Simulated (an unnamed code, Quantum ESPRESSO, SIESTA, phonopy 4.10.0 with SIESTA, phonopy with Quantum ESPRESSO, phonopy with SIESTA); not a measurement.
# Li3TeCl (Pm-3m): converging finite-displacement phonons, part 2 of 2

Wanted: convergence of finite-displacement phonons of Li3TeCl (Pm-3m).

Quantum ESPRESSO 7.5; DFT PBEsol, plane waves, GBRV ultrasoft pseudopotentials (first level; the others are named where they enter).

So far, highest optical zone-centre mode (no LO-TO term) (cm⁻¹): step 5 (from forces to phonons, Quantum ESPRESSO PBEsol (own cell)) 511; step 7 (from forces to phonons, energy shift 0.001 Ry) 534; step 10 (force constants by phonopy, energy shift 0.005 Ry) 538; step 13 (from forces to phonons, energy shift 0.01 Ry) 536; step 16 (force constants by phonopy, energy shift 0.02 Ry) 512.

The structure was built from a prototype and need not be the compound's stable phase.

### 18. Displaced cells, energy shift 0.05 Ry

forces.py reads:

```python
import os
import numpy as np
from ase.io import read, write
from ase.units import Rydberg
from ase.calculators.siesta import Siesta
from ase.calculators.siesta.parameters import Species
from glob import glob

def calculator(label):
    return Siesta(label='siesta', directory=label, command='mpirun -n 4 siesta < PREFIX.fdf > PREFIX.out', xc='PBEsol', basis_set='TZP',
                  energy_shift=0.05 * Rydberg, mesh_cutoff=800 * Rydberg, spin='non-polarized', pseudo_path=os.path.abspath('pseudo'), symlink_pseudos=True,
                  species=[Species(symbol=e, basis_set='TZP', pseudopotential=e + '.psml') for e in ['Cl', 'Te', 'Li']],
                  fdf_arguments={'kgrid.MonkhorstPack': ['4 0 0 0.0', '0 4 0 0.0', '0 0 4 0.0'], 'SCF.DM.Tolerance': 1e-6, 'MaxSCFIterations': 200, 'SCF.MustConverge': True,
                                 'ElectronicTemperature': '0.01 eV', 'SCF.Mixer.Weight': 0.2, 'SCF.Mixer.History': 8, 'Diag.ParallelOverK': True, 'PAO.Polarization.NonPerturbative': True,
                                 'Grid.CellSampling': ['0.5 0.5 0.0', '0.5 0.0 0.5', '0.0 0.5 0.5']})

forces = []
for name in sorted(glob('POSCAR-*')):
    atoms = read(name, format='vasp')
    atoms.calc = calculator(name.replace('POSCAR', 'disp'))
    forces.append(atoms.get_forces())
    print(name, 'energy', round(atoms.get_potential_energy(), 6), 'eV  largest force', round(float(abs(forces[-1]).max()), 5), 'eV/A', flush=True)
np.save('forces.npy', np.array(forces))
```

POSCAR reads:

```
Cl Te Li
 1.0000000000000000
     5.1370454000000025    0.0000000000000000    0.0000000000000000
     0.0000000000000000    5.1370454000000025    0.0000000000000000
     0.0000000000000000    0.0000000000000000    5.1370454000000025
 Cl  Te  Li 
   1   1   3
Direct
  0.0000000000000000  0.0000000000000000  0.0000000000000000
  0.5000000000000000  0.5000000000000000  0.5000000000000000
  0.5000000000000000  0.5000000000000000  0.0000000000000000
  0.5000000000000000  0.0000000000000000  0.5000000000000000
  0.0000000000000000  0.5000000000000000  0.5000000000000000
```

displace.py reads:

```python
import phonopy
from phonopy.interface.calculator import read_crystal_structure, write_supercells_with_displacements

cell, info = read_crystal_structure('POSCAR', interface_mode='vasp')
ph = phonopy.Phonopy(cell, supercell_matrix=[1, 1, 1], primitive_matrix='P')
ph.generate_displacements(distance=0.02)
write_supercells_with_displacements('vasp', ph.supercell, ph.supercells_with_displacements)
ph.save('phonopy_disp.yaml')
print(len(ph.supercells_with_displacements), 'displaced supercells of', len(ph.supercell), 'atoms')
```

The run is started by

```
$ python displace.py
$ python forces.py
```

The largest force components lie between 0.033 and 0.13 eV/Å.

### 19. From forces to phonons, energy shift 0.05 Ry

phonons.py reads:

```python
import numpy as np
import phonopy

ph = phonopy.load('phonopy_disp.yaml', produce_fc=False, is_nac=False)
f = np.load('forces.npy')
ph.forces = f - f.mean(axis=1, keepdims=True)
ph.produce_force_constants()
ph.symmetrize_force_constants()
ph.run_qpoints([[0, 0, 0]])
print('THz', np.round(ph.qpoints.frequencies[0], 3))
ph.set_irreps([0, 0, 0], degeneracy_tolerance=0.05)
ph.show_irreps()
```

The run is started by

```
$ python phonons.py
```

The highest optical mode goes from 511 cm⁻¹ in the first run to 495 cm⁻¹ in the same cell.

### 20. The two compared: Quantum ESPRESSO PBEsol GBRV ultrasoft 45 (own cell) and SIESTA PBEsol TZP, shift 0.05 Ry

Worked out from the results:

| Quantity | Value |
| --- | --- |
| root-mean-square difference | 80.11 cm⁻¹ |
| largest difference | 114.0 cm⁻¹ |

Optical modes, paired by symmetry label. Frequencies side by side, by row:

```tsv
q (reciprocal lattice)	mode	Quantum ESPRESSO PBEsol GBRV ultrasoft 45 (own cell) (cm⁻¹)	SIESTA PBEsol TZP, shift 0.05 Ry (cm⁻¹)
0 0 0	1	-175.6	-278.5
0 0 0	2	-175.6	-278.5
0 0 0	3	-175.6	-278.5
0 0 0	4	-162.4	-276.4
0 0 0	5	-162.4	-276.4
0 0 0	6	-162.4	-276.4
0 0 0	10	73.14	115.7
0 0 0	11	73.14	115.7
0 0 0	12	73.14	115.7
0 0 0	13	511.5	494.6
0 0 0	14	511.5	494.6
0 0 0	15	511.5	494.6
```

The largest difference on the solved modes is 114.0 cm⁻¹, 22 % of the first level's highest frequency, on a mode that goes from 162i to 276i cm⁻¹.

### 21. All levels side by side

Results are set side by side.

Optical modes at the zone centre, no LO-TO term. Levels:

```tsv
level	volume (Å³/atom)	highest (cm⁻¹)	median (cm⁻¹)	lowest optical (cm⁻¹)	imaginary modes
Quantum ESPRESSO PBEsol GBRV ultrasoft 45 (own cell)	27.11	511.5	-44.6	-175.6	6
SIESTA PBEsol TZP, shift 0.001 Ry	27.11	534.2	-42.5	-175.8	6
SIESTA PBEsol TZP, shift 0.005 Ry	27.11	538.2	-62.4	-200.6	6
SIESTA PBEsol TZP, shift 0.01 Ry	27.11	536.2	-67	-229.8	6
SIESTA PBEsol TZP, shift 0.02 Ry	27.11	512.3	-77.9	-271.7	6
SIESTA PBEsol TZP, shift 0.05 Ry	27.11	494.6	-80.3	-278.5	6
```

The highest mode spans 494.6 to 538.2 cm⁻¹ over the rows.

### 22. What came out

| Quantity | Value |
| --- | --- |
| space group after relaxation | Pm-3m |
| highest and lowest optical mode, Quantum ESPRESSO PBEsol GBRV ultrasoft 45 (own cell) | 512 and -176 cm⁻¹ |
| highest and lowest optical mode, SIESTA PBEsol TZP, shift 0.001 Ry | 534 and -176 cm⁻¹ |
| highest and lowest optical mode, SIESTA PBEsol TZP, shift 0.005 Ry | 538 and -201 cm⁻¹ |
| highest and lowest optical mode, SIESTA PBEsol TZP, shift 0.01 Ry | 536 and -230 cm⁻¹ |
| highest and lowest optical mode, SIESTA PBEsol TZP, shift 0.02 Ry | 512 and -272 cm⁻¹ |
| highest and lowest optical mode, SIESTA PBEsol TZP, shift 0.05 Ry | 495 and -278 cm⁻¹ |
| highest optical zone-centre mode (no LO-TO term) (first level) | 511.5 cm⁻¹ |

No other member holds the modes within 5 cm⁻¹ of shift 0.001 Ry; the nearest moves one by 40.0 cm⁻¹, so the series doesn't show convergence. Against the plane-wave reference shift 0.001 Ry misses by 2.2 % of its highest frequency (root mean square), an offset that the series doesn't resolve (program, basis, potentials). With Quantum ESPRESSO PBEsol the optical modes of Li3TeCl at the zone centre run from 176i to 511 cm⁻¹, so the structure is a saddle point at this level. Without the LO-TO term the highest polar mode is the transverse one. Every level has imaginary modes at the zone centre, so this structure is a saddle point. All members share one cell. These are harmonic frequencies at zero temperature: anharmonic shifts and linewidths and thermal expansion are left out. Spin-orbit coupling is left out, which can matter for the heavy elements here. The unnamed code's run uses PAW files made for PBE under another functional. The structure is a hypothetical one, built on a prototype.

[Host names and launcher messages were left out of these logs when they were recorded.]

[Logs are printed without paths, hosts, clocks, repeated set-up lines and the standing remarks that a program may print on its own settings, such as how far it seeks lower states.]

[Hosts, paths, dates, database ids (printed as entryN), source tags and the programs' standing remarks are cut or masked in the printed files.]
